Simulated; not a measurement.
# 1T-IrO2 monolayer in a perpendicular field, part 2 of 2

Aim: how the 1T-IrO2 monolayer screens a field along its normal, and what the field does to its bands. A positive field points along +c.

Plane-wave DFT, PBE-D3(BJ), built-in PAW (set soft_1); PAW set soft_1.

So far. Step 2 (Relaxing the slab): The lattice constant a goes from 2.810 to 3.135 Å.

## Step 3: Atoms held, field 0

A sawtooth potential applies the field, turning back in the middle of the vacuum. With the dipole correction the typed value is the field outside the slab. The induced dipole is small, so the SCF threshold is tight.

The cell differs from the one that the last finished run ended in (c 35.361 → 19.799 Å).

Input file input.yaml:

```yaml
crystal:
  lattice:
    - [3.1352719042, 0.0, 0.0]
    - [-1.5676359521, 2.7152251169, 0.0]
    - [0.0, 0.0, 19.7986890651]
  atoms:
    - { symbol: O, position: [0.6666666667, 0.3333333333, 0.4545755515] }
    - { symbol: Ir, position: [0.0, 0.0, 0.5] }
    - { symbol: O, position: [0.3333333333, 0.6666666667, 0.5454244485] }
kpoints:
  mp_grid: { grid: [18, 18, 1] }
  band_path:
    path: [[0, 0, 0], [0.5, 0, 0], [0.33333333, 0.33333333, 0], [0, 0, 0]]
    npoints: 16
hamiltonian:
  xc: pbe
  dispersion: d3bj
  pseudopotentials: { kind: paw, paw: { folder: soft_1 } }
scf:
  occupations: { method: fermi_dirac, width: 0.02585 }
  convergence: { dr2_threshold: 1.0e-10 }
efield:
  axis: 3
  dipole_correction: true
  ramp_position: 0.97
  ramp_width: 0.06
  amplitude: 0
output:
  dos: { projected: true, e_range: [-6, 5] }
  write_potential: true
  write_density: true
  volumetric_format: npy
  elf: true
```

Run with:

```bash
$ dft run input.yaml --threads 2 --pin off --max-ram 3072MiB --backend cpu --events-out ev --progress --plain --runs-dir out
```

Numbers of over 12 decimals in the logs are rounded to 6 here.

Output:

```text
[...]
Crystal: 3 atoms, lattice volume = 168.546 Å³
Basis set: ecut = 420 eV, 3271 PW (Γ)
Bands: 19, of which v1, the nominal top of the filled ones, is band 15 counted from 1 (14 counted from 0)
Symmetry: 6 space group operations
k-points: 37 of 324 (time reversal used)
[...]
SCF iter   1: F=—  HF=-13070.442011 eV  |F-HF|=—  |Δ(HF+E_count)|=         —  Δρ=7.54e-2  dr2=8.04e0  ethr=3.10e-3  p=0.000 e·Å  D=7.64e-14 V/Å  ΔV_dip=-0.00 eV  dr2_dipole=6.68e-11  V_vac-E_F(+/−)=6.75/6.75 eV  ⟨swp⟩=7.6  Hψ=3884  notcnv=0
efield: sawtooth ramp at fractional position 0.9700 (set: `efield.ramp_position`, or a place that a band, a saddle search or an elastic batch's reference lends), width 0.0600; the density the first Hamiltonian is built on has a dipole p = 0.000 e·Å; the dipole correction subtracts the counter field D = 7.64e-14 V/Å, which shifts the + side's vacuum level by -0.00 eV against the − side's; the planar-averaged density in the ramp window peaks in size at 5.9e-7 e/Å³
[...]
SCF iter   2: F=—  HF=-13069.096406 eV  |F-HF|=—  |Δ(HF+E_count)|=    1.35e0  Δρ=2.97e-2  dr2=1.47e0  ethr=3.10e-3  p=-0.000 e·Å  D=-7.53e-7 V/Å  ΔV_dip=0.00 eV  dr2_dipole=1.73e-11  V_vac-E_F(+/−)=5.59/5.59 eV  ⟨swp⟩=3.0  Hψ=1646  notcnv=0
[...]
SCF iter  10: F=-13068.811579 eV  HF=-13068.811579 eV  |F-HF|=2.55e-11  |Δ(HF+E_count)|=  9.31e-10  Δρ=1.31e-7  dr2=1.80e-11  ethr=1.00e-12  p=0.000 e·Å  D=1.32e-7 V/Å  ΔV_dip=-0.00 eV  dr2_dipole=2.54e-13  V_vac-E_F(+/−)=6.32/6.32 eV  ⟨swp⟩=4.9  Hψ=2384  notcnv=0
SCF 1 converged in 10 iterations: F = -13068.811579 eV  dr2 = 1.80e-11
[...]
NSCF: frozen V_eff on 49 k-points
efield: sawtooth ramp at fractional position 0.9700 (kept from the solve that this one continues, or follows in the run), width 0.0600; the density the first Hamiltonian is built on has a dipole p = 0.000 e·Å; the dipole correction subtracts the counter field D = 1.32e-7 V/Å, which shifts the + side's vacuum level by -0.00 eV against the − side's; the planar-averaged density in the ramp window peaks in size at 1.0e-6 e/Å³
[...]
SCF converged after 10 iterations
Free energy (F): -13068.811579 eV
[...]
Internal energy: -13068.805217 eV  (E = F + TS)
E sigma→0 (E₀):  -13068.808398 eV
Entropy (-TS):   -0.006362 eV (-2.121 meV/atom)
Fermi energy:    -2.487264 eV
Dipole field:    D = -0.000001 V/Å  (p = -0.000001 e·Å, saw-weighted, corrected)
Work function:   Φ+ = 6.3194 eV   Φ− = 6.3193 eV
Levels:          The Fermi level and band energies are counted from a zero that moves with the ramp; work functions are not
[...]
--- Band table (eV; the first three rows and the last of 37) ---
  k-point 0: bands = [... 11 lower, -5.4299, -4.4304, -4.4304, -2.0072, 1.8991, 1.8991, 2.1632, 3.3196]
  k-point 1: bands = [... 11 lower, -5.4717, -4.2459, -4.2310, -1.9873, 1.7371, 1.8605, 2.2647, 3.4093]
  k-point 2: bands = [... 11 lower, -5.3969, -3.9191, -3.8948, -1.9614, 1.3484, 1.7559, 2.5651, 3.6313]
  k-point 36: bands = [... 11 lower, -6.0844, -4.2269, -2.5281, -2.5281, 0.4673, 0.4673, 7.9620, 8.0838]
```

Run time: 18 s. Hardware: 2 threads of Arm Neoverse N1, shared host; peak memory 0.44 GiB; 35 s of CPU time.

Reading the cycles: dr2 is the Hartree energy of the density residual (eV), the measure of convergence; HF is the Harris–Foulkes estimate of the energy, which meets the free energy F at convergence.

This step gave:

| Item | Value |
| --- | --- |
| energy at zero smearing | -13068.8084 eV |
| work function, upper face | 6.319 eV |
| dipole along the normal | -5.65e-7 e·Å |

Running mean over a fixed 2.8 Å (it still follows the layers) of the planar mean; the ramp of the sawtooth is left out. Electron's electrostatic potential energy less the Fermi level against z:

| z (Å) | electron's electrostatic potential energy less the Fermi level (eV) |
| --- | --- |
| 2.93 | 6.32 |
| 3.37 | 6.32 |
| 3.67 | 6.32 |
| 4.11 | 6.32 |
| 4.40 | 6.32 |
| 4.84 | 6.32 |
| 5.13 | 6.32 |
| 5.57 | 6.32 |
| 6.01 | 6.31 |
| 6.31 | 6.30 |
| 6.75 | 6.21 |
| 7.04 | 5.99 |
| 7.48 | 4.72 |
| 7.77 | 3.16 |
| 8.21 | -0.250 |
| 8.65 | -4.21 |
| 8.95 | -6.73 |
| 9.39 | -9.70 |
| 9.68 | -10.9 |
| 10.12 | -10.9 |
| 10.41 | -9.70 |
| 10.85 | -6.73 |
| 11.15 | -4.21 |
| 11.59 | -0.250 |
| 12.03 | 3.16 |
| 12.32 | 4.72 |
| 12.76 | 5.99 |
| 13.05 | 6.21 |
| 13.49 | 6.30 |
| 13.79 | 6.31 |
| 14.23 | 6.32 |
| 14.67 | 6.32 |
| 14.96 | 6.32 |
| 15.40 | 6.32 |
| 15.69 | 6.32 |
| 16.13 | 6.32 |
| 16.43 | 6.32 |
| 16.87 | 6.32 |

The density of states has structure finer than the step of the table below, so its rows give means over 0.2 eV, whole bins alone (the curve runs from -6 to 1.99 eV). Peaks (eV: height): -4.84: 5.30, -4.37: 9.28, -2.94: 5.21, -0.98: 7.19, -0.05: 7.20, 0.09: 4.87, 0.51: 5.78.

Density of states against energy, zero at the Fermi level; means over each step:

| energy (eV) | density of states (states/eV a cell) |
| --- | --- |
| -5.8 | 0.977 |
| -5.6 | 0.780 |
| -5.4 | 0.678 |
| -5.2 | 0.671 |
| -5.0 | 1.27 |
| -4.8 | 4.68 |
| -4.6 | 4.65 |
| -4.4 | 6.43 |
| -4.2 | 1.17 |
| -4.0 | 0.595 |
| -3.8 | 0.481 |
| -3.6 | 0.525 |
| -3.4 | 0.901 |
| -3.2 | 1.20 |
| -3.0 | 2.72 |
| -2.8 | 3.08 |
| -2.6 | 2.43 |
| -2.4 | 0 |
| -2.2 | 0 |
| -2.0 | 0.0112 |
| -1.8 | 0.361 |
| -1.6 | 1.31 |
| -1.4 | 1.95 |
| -1.2 | 2.77 |
| -1.0 | 4.46 |
| -0.8 | 3.80 |
| -0.6 | 3.61 |
| -0.4 | 2.87 |
| -0.2 | 2.04 |
| 0.0 | 3.59 |
| 0.2 | 1.62 |
| 0.4 | 1.25 |
| 0.6 | 0.476 |
| 0.8 | 0 |

Projected DOS per atom over height of the atomic layer and energy from the Fermi level. Layers: O Ir O from below.

Ten even steps from '_' (0.00 states/eV) to '@' (3.20 states/eV), each cell a mean:
```
______
______
______
______
__::__
..++..
..++..
..%%..
__@@__
__==__
__..__
______
::__::
==__==
..__..
______
______
++--++
++--++
______
______
..__..
```
Columns: height of the atomic layer (Å) from 9 to 10.8; rows upwards: energy from the Fermi level (eV) from -5.96 to 1.96.

The electronic bands at the labelled points (eV, zero at the Fermi level):

| point | band 11 | band 12 | band 13 | band 14 | band 15 | band 16 | band 17 | band 18 |
| --- | --- | --- | --- | --- | --- | --- | --- | --- |
| Γ | -2.94 | -2.94 | -1.94 | -1.94 | 0.48 | 4.39 | 4.39 | 4.65 |
| halfway | -4.19 | -2.72 | -0.86 | -0.74 | 0.23 | 2.80 | 3.93 | 6.44 |
| M | -4.23 | -2.92 | -1.30 | -1.03 | -0.58 | 2.70 | 3.97 | 9.28 |
| halfway | -4.38 | -3.20 | -1.49 | -0.65 | -0.07 | 2.74 | 3.48 | 9.82 |
| K | -4.34 | -3.60 | -1.74 | -0.04 | -0.04 | 2.95 | 2.95 | 10.45 |
| halfway | -4.80 | -2.52 | -1.07 | -0.22 | -0.06 | 2.82 | 3.50 | 7.00 |
| Γ | -2.94 | -2.94 | -1.94 | -1.94 | 0.48 | 4.39 | 4.39 | 4.65 |

ELF in the ca plane at fractional y = 0.000, with atoms of Ir within 0.2 Å of it. It is the smooth field of the valence electrons, not physical close to the nuclei.

Values, 5 rows by 16 columns, each cell a mean:
```
0.00 0.00 0.00 0.00 0.00 0.00 0.04 0.29 0.54 0.37 0.07 0.00 0.00 0.00 0.00 0.00
0.00 0.00 0.00 0.00 0.00 0.00 0.08 0.27 0.25 0.27 0.12 0.01 0.00 0.00 0.00 0.00
0.00 0.00 0.00 0.00 0.00 0.01 0.14 0.42 0.16 0.39 0.21 0.01 0.00 0.00 0.00 0.00
0.00 0.00 0.00 0.00 0.00 0.00 0.05 0.22 0.36 0.25 0.08 0.00 0.00 0.00 0.00 0.00
0.00 0.00 0.00 0.00 0.00 0.00 0.04 0.35 0.53 0.44 0.08 0.00 0.00 0.00 0.00 0.00
```
Columns run along c (16.0 Å, from fractional 0.07 to 0.88 of the cell), rows up along a (3.1 Å). Atoms in or near the plane, at fractional coordinates: Ir at (0.50, 0.00).

Electrostatic potential energy in the ca plane at fractional y = 0.000, with atoms of Ir within 0.2 Å of it. With pseudopotentials it is smooth inside the atoms' cores, unlike the true potential.

Ten even steps from '0' (-50 eV) to '9' (4 eV), each cell a mean:
```
99999999999999999999830001799999999999999999
99999999999999999999862015899999999999999999
99999999999999999999987778999999999999999999
99999999999999999999998888999999999999999999
99999999999999999999988888999999999999999999
99999999999999999999985457899999999999999999
99999999999999999999850003799999999999999999
99999999999999999999720000699999999999999999
```
Columns run along c (16.0 Å, from fractional 0.07 to 0.88 of the cell; values clipped at the 3rd and 97th percentile), rows up along a (3.1 Å). Atoms in or near the plane, at fractional coordinates: Ir at (0.50, 0.00).

Valence density in the ca plane at fractional y = 0.000, with atoms of Ir within 0.2 Å of it. It is the smooth field of the valence electrons, not physical close to the nuclei.

Ten steps, logarithmic in the rise over the least value, from '0' (0.0 e/Å³) to '9' (9.5 e/Å³), each cell a mean:
```
00000000000000000001369997410000000000000000
00000000000000000001246775310000000000000000
00000000000000000001234443321000000000000000
00000000000000000002333333321000000000000000
00000000000000000001333333321000000000000000
00000000000000000001235654310000000000000000
00000000000000000001358986310000000000000000
00000000000000000001379998420000000000000000
```
Columns run along c (16.0 Å, from fractional 0.07 to 0.88 of the cell), rows up along a (3.1 Å). Atoms in or near the plane, at fractional coordinates: Ir at (0.50, 0.00).

The work function of the upper face is 6.32 eV.

## Step 4: Single point, field 0.1 V/Å

Changes to input.yaml since step 3:

```diff
@@ -24,7 +24,6 @@
   dipole_correction: true
-  ramp_position: 0.97
-  ramp_width: 0.06
-  amplitude: 0
+  ramp_position: 0.9172
+  ramp_width: 0.1657
+  amplitude: 0.1
 output:
-  dos: { projected: true, e_range: [-6, 5] }
   write_potential: true
@@ -32,2 +31 @@
   volumetric_format: npy
-  elf: true
```

Output:

```text
[...]
Crystal: 3 atoms, lattice volume = 168.546 Å³
Basis set: ecut = 420 eV, 3271 PW (Γ)
Bands: 19, of which v1, the nominal top of the filled ones, is band 15 counted from 1 (14 counted from 0)
Symmetry: 6 space group operations
k-points: 37 of 324 (time reversal used)
[...]
--- Band table (eV; the first three rows and the last of 37) ---
  k-point 0: bands = [... 11 lower, -5.4302, -4.4307, -4.4307, -2.0076, 1.8987, 1.8987, 2.1518, 3.2427]
  k-point 1: bands = [... 11 lower, -5.4721, -4.2463, -4.2313, -1.9876, 1.7364, 1.8602, 2.2532, 3.3268]
  k-point 2: bands = [... 11 lower, -5.3973, -3.9194, -3.8951, -1.9618, 1.3477, 1.7556, 2.5514, 3.5441]
  k-point 36: bands = [... 11 lower, -6.0847, -4.2272, -2.5314, -2.5255, 0.4659, 0.4680, 7.9456, 8.0954]
[key lines of the parts left out:]
SCF converged after 11 iterations
Free energy (F): -13068.812269 eV
Fermi energy:    -2.487573 eV
Dipole field:    D = 0.014812 V/Å  (p = 0.013796 e·Å, saw-weighted, corrected)
```

Elapsed: 17 s, on 2 threads; peak memory 0.41 GiB; 34 s of CPU time.

The dipole is 0.0138 e·Å.

## Step 5: Single point, field -0.1 V/Å

Changes to input.yaml since step 4:

```diff
@@ -26,3 +26,3 @@
   ramp_width: 0.1657
-  amplitude: 0.1
+  amplitude: -0.1
 output:
```

Output:

```text
[...]
Crystal: 3 atoms, lattice volume = 168.546 Å³
Basis set: ecut = 420 eV, 3271 PW (Γ)
Bands: 19, of which v1, the nominal top of the filled ones, is band 15 counted from 1 (14 counted from 0)
Symmetry: 6 space group operations
k-points: 37 of 324 (time reversal used)
[...]
--- Band table (eV; the first three rows and the last of 37) ---
  k-point 0: bands = [... 11 lower, -5.4300, -4.4305, -4.4305, -2.0074, 1.8989, 1.8989, 2.1520, 3.2429]
  k-point 1: bands = [... 11 lower, -5.4719, -4.2461, -4.2311, -1.9875, 1.7366, 1.8603, 2.2534, 3.3269]
  k-point 2: bands = [... 11 lower, -5.3971, -3.9192, -3.8949, -1.9616, 1.3479, 1.7558, 2.5516, 3.5442]
  k-point 36: bands = [... 11 lower, -6.0845, -4.2270, -2.5312, -2.5253, 0.4661, 0.4682, 7.9458, 8.0955]
[key lines of the parts left out:]
SCF converged after 11 iterations
Free energy (F): -13068.812269 eV
Fermi energy:    -2.487405 eV
Dipole field:    D = -0.014812 V/Å  (p = -0.013796 e·Å, saw-weighted, corrected)
```

Run time: 17 s. Hardware: 2 threads; peak memory 0.41 GiB; 34 s of CPU time.

The dipole is -0.0138 e·Å.

## Step 6: Response, atoms held

This step: plane-wave DFT, PBE-D3(BJ), built-in PAW (set soft_1); response to a field along the normal, atoms held; PAW set soft_1.

The dipoles give the slope, and the difference of two potentials shows where the field is screened.

Numbers from this step:

```
equivalent conductor thickness p/(ε₀AE) : 2.933 Å
distance between the outer atoms        : 1.799 Å
```

Table of dipole of the cell by applied field:

| applied field (V/Å) | dipole of the cell (e·Å) |
| --- | --- |
| -0.1000 | -0.0138 |
| 0.0000 | -5.6e-7 |
| 0.1000 | 0.0138 |

Local field over the applied field, running mean. From the potentials at -0.1 and 0.1 V/Å; running mean over 2.5 Å. Table of local field over applied field by z:

z (Å), local field over applied field and a bar from the least value:
```
      4.5      1.000 ##############################
      5.0      1.000 ##############################
      5.5      0.998 ##############################
      6.0      0.993 ##############################
      6.5      0.976 #############################
      7.0      0.927 ###########################
      7.5      0.818 ########################
      8.0      0.660 ##################
      8.5      0.478 ############
      9.0      0.302 ######
      9.5      0.173 #
     10.0      0.140 
     10.5      0.216 ###
     11.0      0.370 ########
     11.5      0.552 ##############
     12.0      0.728 #####################
     12.5      0.870 #########################
     13.0      0.953 ############################
     13.5      0.986 ##############################
     14.0      0.996 ##############################
     14.5      0.999 ##############################
     15.0      1.000 ##############################
     15.5      1.000 ##############################
```

Electrons, planar mean, per unit field. The induced electron density by z:

| z (Å) | induced electron density (e/Å³ per V/Å) |
| --- | --- |
| 4.5 | 4.4e-7 |
| 5.0 | 1.7e-6 |
| 5.5 | 6.5e-6 |
| 6.0 | 2.5e-5 |
| 6.5 | 9.2e-5 |
| 7.0 | 3.2e-4 |
| 7.5 | 0.00101 |
| 8.0 | 0.00267 |
| 8.5 | 0.00387 |
| 9.0 | 0.00184 |
| 9.5 | 7.1e-4 |
| 10.0 | -8.3e-5 |
| 10.5 | -0.00174 |
| 11.0 | -0.00231 |
| 11.5 | -0.00376 |
| 12.0 | -0.00187 |
| 12.5 | -6.4e-4 |
| 13.0 | -2.0e-4 |
| 13.5 | -5.4e-5 |
| 14.0 | -1.5e-5 |
| 14.5 | -3.7e-6 |
| 15.0 | -9.5e-7 |
| 15.5 | -2.5e-7 |

By hand: between -0.1 and 0.1 V/Å the dipole changes by 0.02759 e·Å, a slope of 0.1380 e·Å²/V. A perfect conductor of thickness t has p = ε₀AEt, so t = 180.95 × 0.1380 / 8.513 = 2.93 Å (e/ε₀ = 180.95 V·Å, A in Å²).

The induced dipole is that of a conductor 2.93 Å thick.

## Step 7: Outcome

```
gap without field                          : none
work function, upper face                  : 6.32 eV
equivalent conductor thickness, atoms held : 2.93 Å
```

The induced dipole equals that of a perfect conductor 2.93 Å thick, while the outer atoms lie 1.80 Å apart. There is no gap over 0.03 eV, with or without the field. The first relaxation ran with spin and lost its moment, and the later runs have none; other magnetic states were not tried. Spin-orbit coupling is left out, which matters for the bands of elements this heavy.

[Logs are printed without paths, hosts, clocks, repeated set-up lines and the standing remarks that a program may print on its own settings, such as how far it seeks lower states.]

[Hosts, paths, dates, database ids (printed as entryN), source tags and the programs' standing remarks are cut or masked in the printed files.]

[Maps of the electrostatic potential energy from the program leave out the sawtooth potential of an applied field or a dipole correction, so their vacuum need not be flat; planar profiles and work functions include it.]

[The density of states shown here was stored with 400 of the rows of the run's finer table, so its peaks can read low, often by over a quarter, or be missed, and its means over a window can be off by a tenth or more.]
